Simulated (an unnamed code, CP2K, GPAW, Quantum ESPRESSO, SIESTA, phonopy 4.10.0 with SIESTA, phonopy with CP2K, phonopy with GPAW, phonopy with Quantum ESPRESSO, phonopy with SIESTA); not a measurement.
# ZrTe3Pb (Pm-3m): zone-centre modes from displaced atoms, part 2 of 3

Wanted: relaxed cell and Γ modes of ZrTe3Pb (Pm-3m), from more than one program.

Quantum ESPRESSO 7.5; DFT PBEsol, scalar-relativistic, plane waves, PseudoDojo norm-conserving pseudopotentials (first level; the others are named where they enter).

So far, highest optical zone-centre mode (no LO-TO term) (cm⁻¹): step 5 (force constants by phonopy, Quantum ESPRESSO PBEsol (own …) 213.

The structure was built from a prototype and need not be the compound's stable phase.

## (6) Relaxing the cell, SIESTA PBEsol DZP

A level has its own equilibrium cell, which is sought here; levels that aren't relaxed below take the first one's cell. Strictly confined atomic orbitals (DZP) keep the basis small; forces then carry an error of the basis and a ripple from the real-space grid.

This step: DFT PBEsol, numerical atomic orbitals (DZP), PseudoDojo norm-conserving pseudopotentials converted to PSML (SIESTA 5.4.2).

Input file relax.py:

```python
import os
import numpy as np
from ase.io import read, write
from ase.units import Rydberg
from ase.calculators.siesta import Siesta
from ase.calculators.siesta.parameters import Species
from ase.constraints import FixSymmetry
from ase.optimize import BFGS
from ase.filters import FrechetCellFilter

def calculator(label):
    return Siesta(label='siesta', directory=label, command='mpirun -n 4 siesta < PREFIX.fdf > PREFIX.out', xc='PBEsol', basis_set='DZP',
                  energy_shift=0.02 * Rydberg, mesh_cutoff=800 * Rydberg, spin='non-polarized', pseudo_path=os.path.abspath('pseudo'), symlink_pseudos=True,
                  species=[Species(symbol=e, basis_set='DZP', pseudopotential=e + '.psml') for e in ['Pb', 'Zr', 'Te']],
                  fdf_arguments={'kgrid.MonkhorstPack': ['6 0 0 0.0', '0 6 0 0.0', '0 0 6 0.0'], 'SCF.DM.Tolerance': 1e-6, 'MaxSCFIterations': 200, 'SCF.MustConverge': True,
                                 'ElectronicTemperature': '0.1 eV', 'SCF.Mixer.Weight': 0.2, 'SCF.Mixer.History': 8, 'Diag.ParallelOverK': True,
                                 'Grid.CellSampling': ['0.5 0.5 0.0', '0.5 0.0 0.5', '0.0 0.5 0.5']})

atoms = read('POSCAR')
atoms.set_constraint(FixSymmetry(atoms, symprec=1e-3))
atoms.calc = calculator('relax')
opt = BFGS(FrechetCellFilter(atoms), trajectory='relax.traj')
if not opt.run(fmax=0.002, steps=80):
    raise RuntimeError('relaxation not converged')
print('cell', atoms.cell.cellpar().round(4), 'volume per atom', round(atoms.get_volume() / len(atoms), 4))
```

Input file POSCAR:

```
Pb Zr Te
 1.0000000000000000
     5.5383054999999999    0.0000000000000000    0.0000000000000000
     0.0000000000000000    5.5383054999999999    0.0000000000000000
     0.0000000000000000    0.0000000000000000    5.5383054999999999
 Pb  Zr  Te 
   1   1   3
Direct
  0.0000000000000000  0.0000000000000000  0.0000000000000000
  0.5000000000000000  0.5000000000000000  0.5000000000000000
  0.5000000000000000  0.5000000000000000  0.0000000000000000
  0.5000000000000000  0.0000000000000000  0.5000000000000000
  0.0000000000000000  0.5000000000000000  0.5000000000000000
```

Launch:

```bash
$ python relax.py
```

What it wrote:

```text
[clock times left out]
Step          Energy          fmax
BFGS:    0   -11825.960547        0.466529
BFGS:    1   -11825.969450        0.422468
BFGS:    2   -11826.006427        0.055691
BFGS:    3   -11826.006991        0.003148
BFGS:    4   -11826.006992        0.000030
cell [ 5.4684  5.4684  5.4684 90.     90.     90.    ] volume per atom 32.7045
```

The steps of the relaxation:

```
step  energy less that of the first step (eV)  volume (Å³)
   1                                   0.0000       169.88
   2                                  -0.0089       169.20
   3                                  -0.0459       162.83
   4                                  -0.0464       163.56
   5                                  -0.0464       163.52
```

```
conventional cell, symmetrised  before  after  change
                         a (Å)   5.538  5.468  -1.3 %
                         b (Å)   5.538  5.468  -1.3 %
                         c (Å)   5.538  5.468  -1.3 %
              volume (Å³/atom)   33.98  32.70  -3.7 %
```

Final coordinates:

```
CELL_PARAMETERS angstrom
5.46839 0.00000 0.00000
0.00000 5.46839 0.00000
0.00000 0.00000 5.46839
ATOMIC_POSITIONS crystal
Pb 0.00000 0.00000 0.00000
Zr 0.50000 0.50000 0.50000
Te 0.50000 0.50000 0.00000
Te 0.50000 0.00000 0.50000
Te 0.00000 0.50000 0.50000
```

Worked out from the results:

| Quantity | Value |
| --- | --- |
| volume per atom | 32.70 Å³ |

Its volume is 3.7 % below that of the first level.

## (7) Displaced cells, SIESTA PBEsol DZP (own cell)

Input file forces.py:

```python
import os
import numpy as np
from ase.io import read, write
from ase.units import Rydberg
from ase.calculators.siesta import Siesta
from ase.calculators.siesta.parameters import Species
from glob import glob

def calculator(label):
    return Siesta(label='siesta', directory=label, command='mpirun -n 4 siesta < PREFIX.fdf > PREFIX.out', xc='PBEsol', basis_set='DZP',
                  energy_shift=0.02 * Rydberg, mesh_cutoff=800 * Rydberg, spin='non-polarized', pseudo_path=os.path.abspath('pseudo'), symlink_pseudos=True,
                  species=[Species(symbol=e, basis_set='DZP', pseudopotential=e + '.psml') for e in ['Pb', 'Zr', 'Te']],
                  fdf_arguments={'kgrid.MonkhorstPack': ['6 0 0 0.0', '0 6 0 0.0', '0 0 6 0.0'], 'SCF.DM.Tolerance': 1e-6, 'MaxSCFIterations': 200, 'SCF.MustConverge': True,
                                 'ElectronicTemperature': '0.1 eV', 'SCF.Mixer.Weight': 0.2, 'SCF.Mixer.History': 8, 'Diag.ParallelOverK': True,
                                 'Grid.CellSampling': ['0.5 0.5 0.0', '0.5 0.0 0.5', '0.0 0.5 0.5']})

forces = []
for name in sorted(glob('POSCAR-*')):
    atoms = read(name, format='vasp')
    atoms.calc = calculator(name.replace('POSCAR', 'disp'))
    forces.append(atoms.get_forces())
    print(name, 'energy', round(atoms.get_potential_energy(), 6), 'eV  largest force', round(float(abs(forces[-1]).max()), 5), 'eV/A', flush=True)
np.save('forces.npy', np.array(forces))
```

Input file POSCAR:

```
Pb Zr Te
 1.0000000000000000
     5.4683887999999969    0.0000000000000000    0.0000000000000000
     0.0000000000000000    5.4683887999999969    0.0000000000000000
     0.0000000000000000    0.0000000000000000    5.4683887999999969
 Pb  Zr  Te 
   1   1   3
Direct
  0.0000000000000000  0.0000000000000000  0.0000000000000000
  0.5000000000000000  0.5000000000000000  0.5000000000000000
  0.5000000000000000  0.5000000000000000  0.0000000000000000
  0.5000000000000000  0.0000000000000000  0.5000000000000000
  0.0000000000000000  0.5000000000000000  0.5000000000000000
```

Input file displace.py:

```python
import phonopy
from phonopy.interface.calculator import read_crystal_structure, write_supercells_with_displacements

cell, info = read_crystal_structure('POSCAR', interface_mode='vasp')
ph = phonopy.Phonopy(cell, supercell_matrix=[1, 1, 1], primitive_matrix='P')
ph.generate_displacements(distance=0.01)
write_supercells_with_displacements('vasp', ph.supercell, ph.supercells_with_displacements)
ph.save('phonopy_disp.yaml')
print(len(ph.supercells_with_displacements), 'displaced supercells of', len(ph.supercell), 'atoms')
```

Launch:

```bash
$ python displace.py
$ python forces.py
```

What it wrote:

```text
POSCAR-001 energy -11825.903021 eV  largest force 0.02729 eV/A
POSCAR-002 energy -11825.902455 eV  largest force 0.11287 eV/A
POSCAR-003 energy -11825.902492 eV  largest force 0.11227 eV/A
```

Worked out from the results:

| Item | Value |
| --- | --- |
| net force left over, by displaced cell | 2.00e-4, 2.60e-4, 1.30e-4 eV/Å |

The largest force components lie between 0.027 and 0.11 eV/Å.

## (8) From forces to phonons, SIESTA PBEsol DZP (own cell)

Input file phonons.py:

```python
import numpy as np
import phonopy

ph = phonopy.load('phonopy_disp.yaml', produce_fc=False, is_nac=False)
f = np.load('forces.npy')
ph.forces = f - f.mean(axis=1, keepdims=True)
ph.produce_force_constants()
ph.symmetrize_force_constants()
ph.run_qpoints([[0, 0, 0]])
print('THz', np.round(ph.qpoints.frequencies[0], 3))
ph.set_irreps([0, 0, 0], degeneracy_tolerance=0.05)
ph.show_irreps()
```

Launch:

```bash
$ python phonons.py
```

What it wrote:

```text
THz [-2.351 -2.351 -2.351 -1.811 -1.811 -1.811 -1.25  -1.25  -1.25  -0.
 -0.     0.     7.26   7.26   7.26 ]

-------------------------------
  Irreducible representations
-------------------------------
q-point: [0. 0. 0.]
Point group: m-3m
Point group at q-point: m-3m

Original rotation matrices:

     1         2         3         4         5         6
 --------  --------  --------  --------  --------  --------
  1  0  0  -1  0  0   0 -1  0   0  1  0  -1  0  0   1  0  0
  0  1  0   0 -1  0   1  0  0  -1  0  0   0 -1  0   0  1  0
  0  0  1   0  0 -1   0  0  1   0  0 -1   0  0  1   0  0 -1

     7         8         9        10        11        12
 --------  --------  --------  --------  --------  --------
  0  1  0   0 -1  0   1  0  0  -1  0  0   0 -1  0   0  1  0
 -1  0  0   1  0  0   0 -1  0   0  1  0  -1  0  0   1  0  0
  0  0  1   0  0 -1   0  0 -1   0  0  1   0  0 -1   0  0  1

    13        14        15        16        17        18
 --------  --------  --------  --------  --------  --------
 -1  0  0   1  0  0   0  1  0   0 -1  0   0  0  1   0  0 -1
  0  1  0   0 -1  0   1  0  0  -1  0  0   1  0  0  -1  0  0
  0  0 -1   0  0  1   0  0 -1   0  0  1   0  1  0   0 -1  0

    19        20        21        22        23        24
 --------  --------  --------  --------  --------  --------
  0  0  1   0  0 -1   0  0  1   0  0 -1   0  0  1   0  0 -1
  0 -1  0   0  1  0  -1  0  0   1  0  0   0  1  0   0 -1  0
  1  0  0  -1  0  0   0 -1  0   0  1  0  -1  0  0   1  0  0

    25        26        27        28        29        30
 --------  --------  --------  --------  --------  --------
  0  0 -1   0  0  1   0  0 -1   0  0  1   0  0 -1   0  0  1
  1  0  0  -1  0  0   0 -1  0   0  1  0  -1  0  0   1  0  0
  0 -1  0   0  1  0  -1  0  0   1  0  0   0  1  0   0 -1  0

    31        32        33        34        35        36
 --------  --------  --------  --------  --------  --------
  0  0 -1   0  0  1   0  1  0   0 -1  0   1  0  0  -1  0  0
[...]
37        38        39        40        41        42
 --------  --------  --------  --------  --------  --------
[...]
43        44        45        46        47        48
 --------  --------  --------  --------  --------  --------
[...]
Transformation matrix:

 1.000  0.000  0.000
 0.000  1.000  0.000
 0.000  0.000  1.000

Rotation matrices after transformation matrix:

     E         i        C4        S4       C4^2       sgh
 --------  --------  --------  --------  --------  --------
[...]
C4        S4       C4^2       sgh       C2        sgd
 --------  --------  --------  --------  --------  --------
[...]
C4^2       sgh       C2        sgd       C3        S6
 --------  --------  --------  --------  --------  --------
[...]
C2        sgd       C3        S6        C4        S4
 --------  --------  --------  --------  --------  --------
[...]
C3        S6        C2        sgd       C3        S6
 --------  --------  --------  --------  --------  --------
[...]
C4        S4        C3        S6        C4        S4
 --------  --------  --------  --------  --------  --------
[...]
0  1  0   0 -1  0   0  0  1   0  0 -1   0  0  1   0  0 -1
  1  0  0  -1  0  0   1  0  0  -1  0  0   0 -1  0   0  1  0

    C3        S6        C2        sgd       C3        S6
 --------  --------  --------  --------  --------  --------
  0 -1  0   0  1  0  -1  0  0   1  0  0   0 -1  0   0  1  0
  0  0  1   0  0 -1   0  0  1   0  0 -1   0  0 -1   0  0  1
 -1  0  0   1  0  0   0  1  0   0 -1  0   1  0  0  -1  0  0

    C2        sgd       C3        S6        C4        S4
 --------  --------  --------  --------  --------  --------
 -1  0  0   1  0  0   0  1  0   0 -1  0   1  0  0  -1  0  0
  0  0 -1   0  0  1   0  0 -1   0  0  1   0  0 -1   0  0  1
  0 -1  0   0  1  0  -1  0  0   1  0  0   0  1  0   0 -1  0

Character table:

  1 (  -2.351): T1u
    ( 3,   0.0) ( 3, 180.0) ( 1,   0.0) ( 1, 180.0) ( 1, 180.0) ( 1,   0.0)
    ( 1,   0.0) ( 1, 180.0) ( 1, 180.0) ( 1,   0.0) ( 1, 180.0) ( 1,   0.0)
    ( 1, 180.0) ( 1,   0.0) ( 1, 180.0) ( 1,   0.0) ( 0,   0.0) ( 0,   0.0)
    ( 1, 180.0) ( 1,   0.0) ( 0,   0.0) ( 0,   0.0) ( 1,   0.0) ( 1, 180.0)
    ( 0,   0.0) ( 0,   0.0) ( 1, 180.0) ( 1,   0.0) ( 0,   0.0) ( 0,   0.0)
    ( 1,   0.0) ( 1, 180.0) ( 0,   0.0) ( 0,   0.0) ( 1,   0.0) ( 1, 180.0)
    ( 0,   0.0) ( 0,   0.0) ( 1, 180.0) ( 1,   0.0) ( 0,   0.0) ( 0,   0.0)
    ( 1, 180.0) ( 1,   0.0) ( 0,   0.0) ( 0,   0.0) ( 1,   0.0) ( 1, 180.0)

  4 (  -1.811): T2u
    ( 3,   0.0) ( 3, 180.0) ( 1, 180.0) ( 1,   0.0) ( 1, 180.0) ( 1,   0.0)
    ( 1, 180.0) ( 1,   0.0) ( 1, 180.0) ( 1,   0.0) ( 1,   0.0) ( 1, 180.0)
    ( 1, 180.0) ( 1,   0.0) ( 1,   0.0) ( 1, 180.0) ( 0,   0.0) ( 0,   0.0)
    ( 1,   0.0) ( 1, 180.0) ( 0,   0.0) ( 0,   0.0) ( 1, 180.0) ( 1,   0.0)
    ( 0,   0.0) ( 0,   0.0) ( 1,   0.0) ( 1, 180.0) ( 0,   0.0) ( 0,   0.0)
    ( 1, 180.0) ( 1,   0.0) ( 0,   0.0) ( 0,   0.0) ( 1, 180.0) ( 1,   0.0)
    ( 0,   0.0) ( 0,   0.0) ( 1,   0.0) ( 1, 180.0) ( 0,   0.0) ( 0,   0.0)
    ( 1,   0.0) ( 1, 180.0) ( 0,   0.0) ( 0,   0.0) ( 1, 180.0) ( 1,   0.0)

  7 (  -1.250): T1u
[...]
10 (   0.000): T1u
[...]
13 (   7.260): T1u
    ( 3,   0.0) ( 3, 180.0) ( 1,   0.0) ( 1, 180.0) ( 1, 180.0) ( 1,   0.0)
    ( 1,   0.0) ( 1, 180.0) ( 1, 180.0) ( 1,   0.0) ( 1, 180.0) ( 1,   0.0)
    ( 1, 180.0) ( 1,   0.0) ( 1, 180.0) ( 1,   0.0) ( 0,   0.0) ( 0,   0.0)
    ( 1, 180.0) ( 1,   0.0) ( 0,   0.0) ( 0,   0.0) ( 1,   0.0) ( 1, 180.0)
    ( 0,   0.0) ( 0,   0.0) ( 1, 180.0) ( 1,   0.0) ( 0,   0.0) ( 0,   0.0)
    ( 1,   0.0) ( 1, 180.0) ( 0,   0.0) ( 0,   0.0) ( 1,   0.0) ( 1, 180.0)
    ( 0,   0.0) ( 0,   0.0) ( 1, 180.0) ( 1,   0.0) ( 0,   0.0) ( 0,   0.0)
    ( 1, 180.0) ( 1,   0.0) ( 0,   0.0) ( 0,   0.0) ( 1,   0.0) ( 1, 180.0)
```

Worked out from the results:

```yaml
highest_optical_zone_centre_mode_no_lo_to_term: 242.2 cm⁻¹
lowest_optical_zone_centre_mode: -78.43 cm⁻¹
```

No LO-TO term; unit eigenvectors of the mass-weighted matrix. Modes at Γ, with each element's share of the kinetic energy (negative means imaginary):

```
mode  frequency (cm⁻¹)  symmetry  Pb %  Zr %  Te %
   1             -78.4       T1u    54     1    46
   2             -78.4       T1u    54     1    46
   3             -78.4       T1u    54     1    46
   4             -60.4       T2u     0     0   100
   5             -60.4       T2u     0     0   100
   6             -60.4       T2u     0     0   100
   7             -41.7       T1u    16    47    37
   8             -41.7       T1u    16    47    37
   9             -41.7       T1u    16    47    37
  10               0.0       T1u    30    13    56
  11               0.0       T1u    30    13    56
  12               0.0       T1u    30    13    56
  13             242.2       T1u     0    39    61
  14             242.2       T1u     0    39    61
  15             242.2       T1u     0    39    61
```

The highest optical mode goes from 213 cm⁻¹ in the first level to 242 cm⁻¹, in a cell 3.7 % smaller, which alone would push it that way.

## (9) Side by side: Quantum ESPRESSO PBEsol PseudoDojo 68 (own cell) and SIESTA PBEsol DZP (own cell)

Both runs label their modes, so like is set beside like.

Numbers from this step:

```
root-mean-square difference : 15.15 cm⁻¹
largest difference          : 29.01 cm⁻¹
```

Optical modes, paired by symmetry label. Frequencies side by side, by row:

```
q (reciprocal lattice)  mode  Quantum ESPRESSO PBEsol PseudoDojo 68 (own cell) (cm⁻¹)  SIESTA PBEsol DZP (own cell) (cm⁻¹)
                 0 0 0     1                                                   -73.94                               -78.43
                 0 0 0     2                                                   -73.94                               -78.43
                 0 0 0     3                                                   -73.94                               -78.43
                 0 0 0     4                                                      -63                               -60.39
                 0 0 0     5                                                      -63                               -60.39
                 0 0 0     6                                                      -63                               -60.39
                 0 0 0     7                                                   -34.67                                -41.7
                 0 0 0     8                                                   -34.67                                -41.7
                 0 0 0     9                                                   -34.67                                -41.7
                 0 0 0    13                                                    213.2                                242.2
                 0 0 0    14                                                    213.2                                242.2
                 0 0 0    15                                                    213.2                                242.2
```

The largest difference on the solved modes is 29.0 cm⁻¹, 14 % of the first level's highest frequency, on a mode that goes from 213 to 242 cm⁻¹.

## (10) Forces on displaced atoms, GPAW LDA dzp

Atomic orbitals (dzp) on a grid make a smaller and less complete basis than plane waves.

This step: DFT LDA, scalar-relativistic, numerical atomic orbitals (dzp), GPAW PAW setups (GPAW 26.7.0).

Input file forces.py:

```python
import os
import numpy as np
from ase.io import read, write
from gpaw import GPAW, FermiDirac
from glob import glob
from ase.parallel import parprint, world

def calculator(label):
    return GPAW(mode='lcao', basis='dzp', h=0.14, xc='LDA', kpts={'size': (6, 6, 6), 'gamma': True},
                occupations=FermiDirac(0.1), convergence={'density': 1e-7}, maxiter=200, txt=label + '.txt')

forces = []
for name in sorted(glob('POSCAR-*')):
    atoms = read(name, format='vasp')
    atoms.calc = calculator(name.replace('POSCAR', 'disp'))
    forces.append(atoms.get_forces())
    parprint(name, 'energy', round(atoms.get_potential_energy(), 6), 'eV  largest force', round(float(abs(forces[-1]).max()), 5), 'eV/A', flush=True)
if world.rank == 0:
    np.save('forces.npy', np.array(forces))
```

Input file POSCAR:

```
Pb Zr Te
 1.0000000000000000
     5.5383054999999999    0.0000000000000000    0.0000000000000000
     0.0000000000000000    5.5383054999999999    0.0000000000000000
     0.0000000000000000    0.0000000000000000    5.5383054999999999
 Pb  Zr  Te 
   1   1   3
Direct
  0.0000000000000000  0.0000000000000000  0.0000000000000000
  0.5000000000000000  0.5000000000000000  0.5000000000000000
  0.5000000000000000  0.5000000000000000  0.0000000000000000
  0.5000000000000000  0.0000000000000000  0.5000000000000000
  0.0000000000000000  0.5000000000000000  0.5000000000000000
```

displace.py is that of step 7.

Launch:

```bash
$ python displace.py
$ mpirun -n 4 gpaw python forces.py
```

What it wrote:

```text
POSCAR-001 energy -23.796879 eV  largest force 0.03131 eV/A
POSCAR-002 energy -23.796411 eV  largest force 0.08716 eV/A
POSCAR-003 energy -23.796394 eV  largest force 0.09268 eV/A
```

Worked out from the results:

```
net force left over, by displaced cell : 0.00637, 0.00198, 0.00432 eV/Å
```

The largest force components lie between 0.031 and 0.093 eV/Å. The forces don't sum to zero: up to 0.0064 eV/Å is left over, a ripple of the grid that the frequencies inherit.

[end of part 2 of 3]

[Host names and launcher messages were left out of these logs when they were recorded.]

[Logs are printed without paths, hosts, clocks, repeated set-up lines and the standing remarks that a program may print on its own settings, such as how far it seeks lower states.]

[Hosts, paths, dates, database ids (printed as entryN), source tags and the programs' standing remarks are cut or masked in the printed files.]
